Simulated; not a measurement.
## What other settings do to the phonons of TiSeS monolayer, Janus

Aim: a phonon run on TiSeS monolayer, Janus at the usual settings, then tests of other inputs against it.

Main program and level: unnamed code; DFT LDA, scalar-relativistic, plane waves, PAW.

## Step 1: The structure

The cell holds 3 atoms: 1 Ti, 1 S and 1 Se. Its edges and angles: a = 3.372 Å, b = 3.372 Å, c = 30.000 Å, α = 90.0°, β = 90.0°, γ = 120.0°. Vacuum lies along c.

Coordinates:

```cif
data_structure
_symmetry_space_group_name_H-M 'P 1'
_symmetry_Int_Tables_number 1
_cell_length_a 3.3720
_cell_length_b 3.3720
_cell_length_c 30.0000
_cell_angle_alpha 90.000
_cell_angle_beta 90.000
_cell_angle_gamma 120.000
_cell_volume 295.41
loop_
_atom_site_label
_atom_site_type_symbol
_atom_site_fract_x
_atom_site_fract_y
_atom_site_fract_z
_atom_site_occupancy
Ti1 Ti 0.00000 0.00000 0.33531 1
S2 S 0.33333 0.66667 0.37996 1
Se3 Se 0.66667 0.33333 0.28140 1
```

## Step 2: Zone-centre response

The cell comes from relaxations at this level that are not shown. The zone centre comes first: it holds the modes that light can see, as far as symmetry allows. No field response is asked, since the mesh shows no gap.

Contents of input.yaml:

```yaml
crystal:
  lattice:
    - [3.3719743376, 0.0, 0.0]
    - [-1.6859871688, 2.9202154373, 0.0]
    - [0.0, 0.0, 30.0]
  atoms:
    - { symbol: Ti, position: [0.0, 0.0, 0.3353054908] }
    - { symbol: S, position: [0.3333333333, 0.6666666667, 0.3799585079] }
    - { symbol: Se, position: [0.6666666667, 0.3333333333, 0.281402668] }
  periodic: [true, true, false]
kpoints:
  mp_grid: { grid: [18, 18, 1] }
hamiltonian:
  xc: lda
scf:
  occupations: { method: methfessel_paxton, width: 0.15 }
output:
  eigenvalues: true
phonons:
  method: dfpt
```

The run is started by

```bash
$ dft run input.yaml --threads 8 --pin off --max-ram 14336MiB --backend cpu --events-out ev --progress --plain --runs-dir out
```

Numbers of over 12 decimals in the logs are rounded to 6 here.

What it wrote:

```text
Engine: dft, aarch64-unknown-linux-gnu
Pseudopotentials: kind: paw
Pseudopotential: Ti, paw, valence charge 12, recommended cutoff 420 eV (normal), Ti.paw
Pseudopotential: S, paw, valence charge 6, recommended cutoff 420 eV (normal), S.paw
Pseudopotential: Se, paw, valence charge 16, recommended cutoff 420 eV (normal), Se.paw
Functional definition: SPW92
  exchange = slater_x
  correlation = pw_c
Crystal: 3 atoms, lattice volume = 295.407 Å³
Basis set: ecut = 420 eV, 5825 PW (Γ), exchange–correlation on 48×48×432 points (8 copies of the dense FFT grid, shifted against one another)
Bands: 21, of which v1, the nominal top of the filled ones, is band 17 counted from 1 (16 counted from 0)
Symmetry: 6 space group operations
k-points: 91 of 324 (irreducible under 2 space group operations, time reversal used)
Non-local potential: Ti, projectors of the file, l = 0: 3, l = 1: 2, l = 2: 3, l = 3: 1
Non-local potential: S, projectors of the file, l = 0: 2, l = 1: 2, l = 2: 2
Non-local potential: Se, projectors of the file, l = 0: 2, l = 1: 2, l = 2: 3, l = 3: 1
PAW form: soft (Blöchl's): semilocal exchange-correlation on the pseudo side does not see the compensation charge
PAW frozen core: Ti, regenerated for the run's functional, and the local potential with it (the file was generated under x = pbe(κ = 0.804, μ = 0.219515), c = pbe(β = 0.066725))
PAW frozen core: S, regenerated for the run's functional, and the local potential with it (the file was generated under x = pbe(κ = 0.804, μ = 0.219515), c = pbe(β = 0.066725))
PAW frozen core: Se, regenerated for the run's functional, and the local potential with it (the file was generated under x = pbe(κ = 0.804, μ = 0.219515), c = pbe(β = 0.066725))
PAW one-centre angular grid: Ti, 590 points (default); XC on 64 Gauss nodes
PAW one-centre angular grid: S, 110 points (default); XC on 64 Gauss nodes
PAW one-centre angular grid: Se, 590 points (default); XC on 64 Gauss nodes
Initial density: superposition of atomic densities (neutral atoms: chi_scale 0, normalization atom), corrected by the library's trained network
Initial wavefunctions: pseudopotential atomic-orbital guess
Functional: x = slater, c = lda
SCF iter   1: F=—  HF=-8706.755974 eV  |F-HF|=—  |Δ(HF+E_count)|=         —  Δρ=3.95e-3  dr2=3.03e-1  ethr=1.77e-3  ⟨swp⟩=10.4  Hψ=12662  notcnv=0
preconditioner: auto → LDOS  [metal: Δε(μ)=0.053 eV  Ē_g=7.064 eV  σ=0.150 eV  W_gap=0.29  n_scr=18 (ndim 8)  ℏωp=8.6 eV  f_vac=0.775  D(μ)=0.93/eV (n_scr^D=6)  β→1.0]
SCF iter   2: F=—  HF=-8706.755595 eV  |F-HF|=—  |Δ(HF+E_count)|=   3.80e-4  S|Δr|=    0.00e0  Δρ=3.16e-3  dr2=3.24e-1  ethr=8.92e-4  ⟨swp⟩=2.3  Hψ=3190  notcnv=0
SCF iter   3: F=—  HF=-8706.730886 eV  |F-HF|=—  |Δ(HF+E_count)|=   2.47e-2  S|Δr|=    0.00e0  Δρ=1.14e-3  dr2=1.46e-2  ethr=8.92e-4  ⟨swp⟩=2.3  Hψ=2623  notcnv=0
SCF iter   4: F=—  HF=-8706.729272 eV  |F-HF|=—  |Δ(HF+E_count)|=   1.61e-3  S|Δr|=    0.00e0  Δρ=2.28e-4  dr2=1.48e-4  ethr=4.30e-5  ⟨swp⟩=2.5  Hψ=3204  notcnv=0
SCF iter   5: F=—  HF=-8706.729339 eV  |F-HF|=—  |Δ(HF+E_count)|=   6.76e-5  S|Δr|=    0.00e0  Δρ=6.19e-5  dr2=2.42e-5  ethr=4.35e-7  ⟨swp⟩=3.4  Hψ=4126  notcnv=0
SCF iter   6: F=—  HF=-8706.729341 eV  |F-HF|=—  |Δ(HF+E_count)|=   1.87e-6  S|Δr|=    0.00e0  Δρ=1.86e-5  dr2=1.10e-6  ethr=7.12e-8  ⟨swp⟩=2.8  Hψ=3331  notcnv=0
SCF iter   7: F=—  HF=-8706.729340 eV  |F-HF|=—  |Δ(HF+E_count)|=   1.58e-6  S|Δr|=    0.00e0  Δρ=7.84e-6  dr2=2.52e-7  ethr=3.24e-9  ⟨swp⟩=3.6  Hψ=4167  notcnv=0
SCF iter   8: F=—  HF=-8706.729340 eV  |F-HF|=—  |Δ(HF+E_count)|=   1.10e-7  S|Δr|=    0.00e0  Δρ=2.37e-6  dr2=2.60e-8  ethr=7.40e-10  ⟨swp⟩=2.9  Hψ=3081  notcnv=0
SCF iter   9: F=—  HF=-8706.729340 eV  |F-HF|=—  |Δ(HF+E_count)|=   4.11e-8  S|Δr|=    0.00e0  Δρ=4.70e-7  dr2=1.02e-9  ethr=7.65e-11  ⟨swp⟩=2.6  Hψ=2957  notcnv=0
SCF iter  10: F=—  HF=-8706.729340 eV  |F-HF|=—  |Δ(HF+E_count)|=   3.66e-9  S|Δr|=    0.00e0  Δρ=1.32e-7  dr2=6.21e-11  ethr=2.99e-12  ⟨swp⟩=3.6  Hψ=4016  notcnv=0
SCF iter  11: F=-8706.729340 eV  HF=-8706.729340 eV  |F-HF|=5.89e-10  |Δ(HF+E_count)|=   1.08e-9  S|Δr|=    0.00e0  Δρ=2.96e-8  dr2=1.38e-12  ethr=1.00e-12  ⟨swp⟩=13.0  Hψ=13730  notcnv=0
SCF 1 converged in 11 iterations: F = -8706.729340 eV  dr2 = 1.38e-12
  greatest PAW one-centre occupation: 1.000 electrons in one spin orbital (limit 2), on the Se atom at site 2 (counted from 0), in its partial waves of l = 2
DFPT response loops at Γ: preconditioner auto → none (partly filled bands, converged f_vac=0.774); β = 0.50; Broyden in place of MSR1
SCF converged after 11 iterations
Stability not checked: this state was not tested for a lower state beside it, because cold or Methfessel-Paxton smearing, or corrected tetrahedra, fill the levels in a way that the test cannot read (fill_not_monotonic; see scf.lower_state_search)
Free energy (F): -8706.729340 eV
Harris-Foulkes:  -8706.729340 eV  (|F-HF|=5.89e-10)
Internal energy: -8706.729786 eV  (E = F + TS)
E sigma→0 (E₀):  -8706.729451 eV
Entropy (-TS):   0.000446 eV (0.149 meV/atom)
Fermi energy:    -5.592138 eV
--- Per-component energies (eV) ---
  E_band       = -1063.972778
  E_kinetic    = 500.872924
  E_local      = -68080.727748  (includes V_loc(G=0)·N_el)
  E_nonlocal   = -549.414261
  E_hartree    = 33668.589671
  E_xc         = -298.078159
  E_vxc        = -309.867850  (∫ρ·V_xc dr)
  E_paw        = -3393.784401  (= ΣΔE_a)
  E_vpaw       = 37.985251  (= ΣTr[D̂ρ^β])
  E_aug_tail   = -0.000475  (compensation charges beyond the density's cutoff)
  E_ewald      = 29443.116154
  E_core_change = 2.696510  (= ΣΔE_core)
  E_smearing   = 0.000446  (= −TS)
  E_closure    = -0.000000  (closes the sum)
  Σ components = -8706.729340   (vs F -8706.729340, Δ=0.00e0)
--- Band table (eV; the first three rows and the last of 91) ---
  k-point 0: bands = [... 13 lower, -8.2759, -7.3342, -5.1323, -5.1323, -5.0073, -5.0073, -4.6268, -1.7258]
  k-point 1: bands = [... 13 lower, -8.2651, -7.1979, -5.6075, -5.4578, -4.9201, -4.6939, -4.4517, -1.9274]
  k-point 2: bands = [... 13 lower, -8.2371, -6.9798, -6.3434, -5.8175, -4.9610, -4.3741, -4.2298, -2.3257]
  k-point 90: bands = [... 13 lower, -8.8755, -8.5435, -8.1699, -7.5362, -4.6460, -4.1373, -3.7816, -2.7493]
--- Phonons (Γ-DFPT): 6 representative perturbations + reference, on 91 of 324 k-points (Σ response iterations 36) ---
  k mesh reduced under 2 symmetry operations, with k and −k counted as one. Each operation leaves every solved perturbation unchanged. A smaller set is not used because it would not reduce the number of displacements times k-points to solve
  ASR residual: 2.307e-5 → 0.000e0 eV/Å²; symmetrization residual: 7.794e-6 eV/Å²
  ASR residual per site (eV/Å²): 2.31e-5 4.45e-6 1.83e-5
  Γ frequencies (cm⁻¹): 0.00 0.00 0.00 134.94 134.94 240.84 240.84 250.44 377.39
  non-analytic LO–TO correction: not included (Born effective charges unavailable; polar crystals: no LO–TO splitting at Γ)
```

The job ended after 75 s (8 threads of Arm Neoverse V2, shared host; peak memory 2.3 GiB).

Numbers from this step:

| Quantity | Value |
| --- | --- |
| gap on the k-mesh | 0 eV |
| sum-rule residual before enforcement | 2.31e-5 eV/Å² |
| point group | 3m |
| area per atom | 3.282 Å² |
| highest optical mode at the zone centre (no LO-TO term) | 377.4 cm⁻¹ |
| lowest optical zone-centre mode | 134.9 cm⁻¹ |

Patterns of degenerate modes are one choice out of their space. The modes at Γ (shares of kinetic energy by element, %):

```tsv
mode	frequency (cm⁻¹)	symmetry	Ti %	S %	Se %
1	0.0	acoustic	30	20	50
2	0.0	acoustic	30	20	50
3	0.0	acoustic	30	20	50
4	134.9	E	47	6	47
5	134.9	E	47	6	47
6	240.8	E	23	74	3
7	240.8	E	23	74	3
8	250.4	A1	15	37	48
9	377.4	A1	55	43	3
```

Displacements in mode 5 (134.9 cm⁻¹), the largest set to 1:
```
Ti1  0.00  1.00  0.00
S2   0.00  0.42  0.00
Se3  0.00 -0.78  0.00
```

Displacements in mode 7 (240.8 cm⁻¹), the largest set to 1:
```
Ti1  0.00 -0.45  0.00
S2   0.00  1.00  0.00
Se3  0.00 -0.13  0.00
```

Before it was imposed, the acoustic sum rule was missed by 2.3e-5 eV/Å². Small misses are needed for a sound result but don't prove that mesh and cutoff are converged. The lowest optical mode is real, 135 cm⁻¹.

## Step 3: The dispersion

Stability and thermal properties need the whole zone. Linear response on a 6×6×1 q mesh gives force constants as far as a supercell of that size would.

Edit input.yaml of step 2 so:

```diff
@@ -20 +20,10 @@
   method: dfpt
+  qmesh: [6, 6, 1]
+  temperatures: { t_max: 1000, t_step: 50 }
+  qpath:
+    path:
+      - [0.0, 0.0, 0.0]
+      - [0.5, 0.0, 0.0]
+      - [0.33333333, 0.33333333, 0.0]
+      - [0.0, 0.0, 0.0]
+    npoints: 10
```

What it wrote:

```text
[...]
Crystal: 3 atoms, lattice volume = 295.407 Å³
Basis set: ecut = 420 eV, 5825 PW (Γ), exchange–correlation on 48×48×432 points (8 copies of the dense FFT grid, shifted against one another)
Bands: 21, of which v1, the nominal top of the filled ones, is band 17 counted from 1 (16 counted from 0)
Symmetry: 6 space group operations
k-points: 37 of 324 (time reversal used)
[...]
SCF iter   1: F=—  HF=-8706.755802 eV  |F-HF|=—  |Δ(HF+E_count)|=         —  Δρ=3.95e-3  dr2=3.03e-1  ethr=1.77e-3  ⟨swp⟩=10.5  Hψ=5163  notcnv=0
[...]
SCF iter  11: F=-8706.729340 eV  HF=-8706.729340 eV  |F-HF|=5.02e-10  |Δ(HF+E_count)|=   1.04e-9  S|Δr|=    0.00e0  Δρ=2.74e-8  dr2=1.56e-12  ethr=1.00e-12  ⟨swp⟩=12.7  Hψ=5518  notcnv=0
SCF 1 converged in 11 iterations: F = -8706.729340 eV  dr2 = 1.56e-12
[...]
phonons: the bands overlap, so this run is a metal and interpolates without the dipole-dipole term. If the crystal is really an insulator or semiconductor, its LO-TO splitting is missing
NSCF: frozen V_eff on 37 k-points
WARN: eigensolver did not converge in 37 slots of this pass, the one above among them; of largest residual over every band (k=6): 1 band(s) unlocked (lowest unlocked band 20, counted from 0; max residual 1.69e-1 eV among the unlocked bands, 1.69e-1 eV over every band); of lowest unlocked band (k=0): band 20
[...]
DFPT response loops at q = (0, 0, 0) (fractional): preconditioner auto → none (partly filled bands, converged f_vac=0.774); β = 0.50; Broyden in place of MSR1
[...]
SCF converged after 11 iterations
[...]
Free energy (F): -8706.729340 eV
[...]
Internal energy: -8706.729786 eV  (E = F + TS)
E sigma→0 (E₀):  -8706.729451 eV
Entropy (-TS):   0.000446 eV (0.149 meV/atom)
Fermi energy:    -5.592139 eV
[...]
--- Band table (eV; the first three rows and the last of 37) ---
  k-point 0: bands = [... 13 lower, -8.2759, -7.3342, -5.1323, -5.1323, -5.0073, -5.0073, -4.6268, -1.7258]
  k-point 1: bands = [... 13 lower, -8.2651, -7.1979, -5.6075, -5.4578, -4.9201, -4.6939, -4.4517, -1.9274]
  k-point 2: bands = [... 13 lower, -8.2371, -6.9798, -6.3434, -5.8175, -4.9610, -4.3741, -4.2298, -2.3257]
  k-point 36: bands = [... 13 lower, -9.8451, -8.5055, -8.1422, -8.0006, -4.3508, -4.0539, -3.9768, -2.4117]
--- Phonons (Γ-DFPT): 6 representative perturbations + reference (Σ response iterations 37) ---
  ASR residual: 2.909e-5 → 0.000e0 eV/Å²; symmetrization residual: 2.334e-5 eV/Å²
  ASR residual per site (eV/Å²): 1.97e-5 8.32e-6 2.91e-5
  Γ frequencies (cm⁻¹): 0.00 0.00 0.00 134.94 134.94 240.84 240.84 250.44 377.39
--- Phonons (arbitrary-q DFPT): 7 irreducible q on the 6×6×1 mesh ---
  q = [0.0000, 0.0000, 0.0000] (star 1, of the zone-centre solve; hermiticity 3.03e-6, symmetrization 2.07e-12): -0.00 -0.00 0.00 134.94 134.94 240.84 240.84 250.44 377.39
  q = [0.0000, 0.1667, 0.0000] (star 6, 9 solved perturbations on 171 of 324 k-point pairs; hermiticity 1.96e-6, symmetrization 3.62e-9): 25.30 60.78 95.57 141.86 175.74 243.43 249.10 290.14 366.57
[...]
q = [0.1667, 0.1667, 0.0000] (star 6, 6 solved perturbations in 1485 linear systems a pass and spin channel, the states on 324 of 324 k-point pairs; hermiticity 9.05e-7, symmetrization 2.61e-9): 61.44 98.33 144.06 167.78 211.01 235.37 268.18 321.13 355.50
[...]
sum rule: each row above includes the acoustic sum rule's correction from the zone centre's row sums; it moved no ω² by more than (0.33 cm⁻¹)²
  mesh force constants: q→R imaginary residual 2.87e-18; ASR residual 2.909e-5 → 0.000e0 eV/Å²; symmetrization residual 5.329e-15 eV/Å²
  interpolated dispersion: 31 rows × 9 modes
  density of states and harmonic sums: on the 24×24×1 q-mesh, interpolated from the force constants of a 6×6×1 supercell (no non-analytic term)
  largest difference from the sums on the solved wave vectors: F 4.39e-2 eV, S 5.65e-5 and C_V 1.27e-5 eV/K
  zero-point energy: 0.114743 eV/cell   skipped modes (ω ≤ 0): 5, of them read as no rigid motion or as one in doubt: 2 (1.562e-2 modes/cell left out, lowest -65.31 cm⁻¹)   left out of the sums: 2.31e-3 of the cell's modes: C_V's classical limit lies that fraction below 3 k_B per atom; for a crystal, a wire or a layer, F and S can be off by more, and a phonons.interpolated_qmesh denser along its periods is the remedy for the sampling
```

Elapsed: 15 min, on 8 threads; peak memory 4.3 GiB.

Numbers from this step:

| Property | Result |
| --- | --- |
| sum-rule residual before enforcement | 2.91e-5 eV/Å² |
| lowest frequency on the path | -65.31 cm⁻¹ |
| highest frequency on the path or at a solved wavevector | 377.4 cm⁻¹ |
| lowest mode on the q mesh (acoustic modes at Γ apart) | -65.31 cm⁻¹ |

Frequencies (cm⁻¹) solved at each irreducible wavevector; negative means imaginary. Frequencies by wavevector, by row:

```tsv
q in reciprocal lattice units	star	mode 1	mode 2	mode 3	mode 4	mode 5	mode 6	mode 7	mode 8	mode 9
0 0 0	1	0	0	0	134.9	134.9	240.8	240.8	250.4	377.4
0 0.1667 0	6	25.3	60.8	95.6	141.9	175.7	243.4	249.1	290.1	366.6
0 0.3333 0	6	76.8	101.7	124.2	155.8	214.9	237.5	240.3	311.2	359.1
0 -0.5 0	3	-65.3	104.4	133.3	167.3	212.4	230.2	233.4	316	362.2
0.1667 0.1667 0	6	61.4	98.3	144.1	167.8	211	235.4	268.2	321.1	355.5
0.1667 0.3333 0	12	94.9	133.7	164.1	188.8	214.8	232.2	284.8	313.9	355.2
0.3333 0.3333 0	2	99.1	150	165	211.8	214.5	227.4	311.3	313.3	343.4
```

Symmetry leaves 7 wavevectors to solve. The lowest mode among them, the acoustic zeros apart, lies at q = (0, -0.5, 0) and is imaginary, 65.3i cm⁻¹, so the energy falls along it.

## Step 4: Test: a supercell key

The change under test: a supercell key. Against the base run the input also has no q mesh and a cap on SCF iterations.

input.yaml, the sections that differ from step 3:

```yaml
scf:
  occupations: { method: methfessel_paxton, width: 0.15 }
  max_iter: 100
phonons:
  method: dfpt
  supercell: [2, 2, 2]
# crystal, kpoints, hamiltonian, output: as in step 3
```

What it wrote:

```text
Error: invalid value for `phonons.supercell`: set with method: dfpt — a finite-displacement knob: the key is read under method: fd alone, which displaces atoms in that supercell; dfpt displaces nothing. How far the force constants reach is set under fd by supercell's repeats or qmesh's divisions, and under dfpt by the divisions of qmesh, the mesh of wave vectors that it solves, the costly one; without qmesh dfpt forms no density of states and no thermodynamic sums. Remove supercell
```

Run time: 0.01 s. Hardware: 8 threads; peak memory 0.09 GiB.

The input was rejected at the start.

The program's message: “Error: invalid value for `phonons.supercell`: set with method: dfpt — a finite-displacement knob: the key is read under method: fd alone, which displaces atoms in that supercell; dfpt displaces nothin …”

The fault put into the input: a supercell asked of linear response.

## Step 5: Test: a typed displacement of 0.08 Å

The change under test: a typed displacement of 0.08 Å. A short step drowns in force noise and a long one picks up anharmonic terms. Against the base run the input also has finite displacements, to which this key belongs, in place of linear response, in a 2×2×1 supercell.

input.yaml, the sections that differ from step 4:

```yaml
scf:
  occupations: { method: methfessel_paxton, width: 0.15 }
phonons:
  method: fd
  supercell: [2, 2, 1]
  temperatures: { t_max: 1000, t_step: 50 }
  qpath:
    path:
      - [0.0, 0.0, 0.0]
      - [0.5, 0.0, 0.0]
      - [0.33333333, 0.33333333, 0.0]
      - [0.0, 0.0, 0.0]
    npoints: 10
  amplitude: 0.08
# crystal, kpoints, hamiltonian, output: as in step 4
```

What it wrote:

```text
Engine: dft, aarch64-unknown-linux-gnu
Pseudopotentials: kind: paw
Pseudopotential: Ti, paw, valence charge 12, recommended cutoff 420 eV (normal), Ti.paw
Pseudopotential: S, paw, valence charge 6, recommended cutoff 420 eV (normal), S.paw
Pseudopotential: Se, paw, valence charge 16, recommended cutoff 420 eV (normal), Se.paw
Functional definition: SPW92
  exchange = slater_x
  correlation = pw_c
Crystal: 12 atoms, lattice volume = 1181.627 Å³
Basis set: ecut = 420 eV, 23177 PW (Γ)
Bands: 84, of which v1, the nominal top of the filled ones, is band 68 counted from 1 (67 counted from 0)
Symmetry: 24 space group operations
k-points: 12 of 81 (time reversal used)
Non-local potential: Ti, projectors of the file, l = 0: 3, l = 1: 2, l = 2: 3, l = 3: 1
Non-local potential: S, projectors of the file, l = 0: 2, l = 1: 2, l = 2: 2
Non-local potential: Se, projectors of the file, l = 0: 2, l = 1: 2, l = 2: 3, l = 3: 1
PAW form: soft (Blöchl's): semilocal exchange-correlation on the pseudo side does not see the compensation charge
PAW frozen core: Ti, regenerated for the run's functional, and the local potential with it (the file was generated under x = pbe(κ = 0.804, μ = 0.219515), c = pbe(β = 0.066725))
PAW frozen core: S, regenerated for the run's functional, and the local potential with it (the file was generated under x = pbe(κ = 0.804, μ = 0.219515), c = pbe(β = 0.066725))
PAW frozen core: Se, regenerated for the run's functional, and the local potential with it (the file was generated under x = pbe(κ = 0.804, μ = 0.219515), c = pbe(β = 0.066725))
PAW one-centre angular grid: Ti, 590 points (default); XC on 64 Gauss nodes
PAW one-centre angular grid: S, 110 points (default); XC on 64 Gauss nodes
PAW one-centre angular grid: Se, 590 points (default); XC on 64 Gauss nodes
Initial density: handed on by an earlier stage of this run
Initial wavefunctions: those handed on with the density
Functional: x = slater, c = lda
SCF iter   1: F=—  HF=-34826.917463 eV  |F-HF|=—  |Δ(HF+E_count)|=         —  Δρ=8.64e-8  dr2=1.21e-10  ethr=7.35e-12  ⟨swp⟩=3.2  Hψ=2576  notcnv=0
preconditioner: auto → LDOS  [metal: Δε(μ)=0.087 eV  Ē_g=7.094 eV  σ=0.150 eV  W_gap=0.41  n_scr=126 (ndim 8)  ℏωp=8.6 eV  f_vac=0.774  D(μ)=3.74/eV (n_scr^D=6)  β→1.0]
SCF iter   2: F=-34826.917463 eV  HF=-34826.917463 eV  |F-HF|=2.98e-10  |Δ(HF+E_count)|=  1.75e-10  S|Δr|=    0.00e0  Δρ=6.21e-8  dr2=1.17e-10  ethr=1.00e-12  ⟨swp⟩=6.2  Hψ=3718  notcnv=0
SCF 1 converged in 2 iterations: F = -34826.917463 eV  dr2 = 1.17e-10
[...]
phonons: the bands overlap, so this run is a metal and interpolates without the dipole-dipole term. If the crystal is really an insulator or semiconductor, its LO-TO splitting is missing
Symmetry: 2 space group operations
k-points: 25 of 81 (time reversal used)
[...]
SCF 2 converged in 10 iterations: F = -34826.888687 eV  dr2 = 1.12e-11
[...]
SCF 3 converged in 9 iterations: F = -34826.891966 eV  dr2 = 5.15e-11
[...]
```

Elapsed: 99 s, on 8 threads; peak memory 4.9 GiB.

The run was cut off at the time limit after its SCF cycle had converged; no result of it is taken.

The program's message: “Warning: RAYON”

(Continued in part 2 of 2.)

[Logs are printed without paths, hosts, clocks, repeated set-up lines and the standing remarks that a program may print on its own settings, such as how far it seeks lower states.]

[Hosts, paths, dates, database ids (printed as entryN), source tags and the programs' standing remarks are cut or masked in the printed files.]
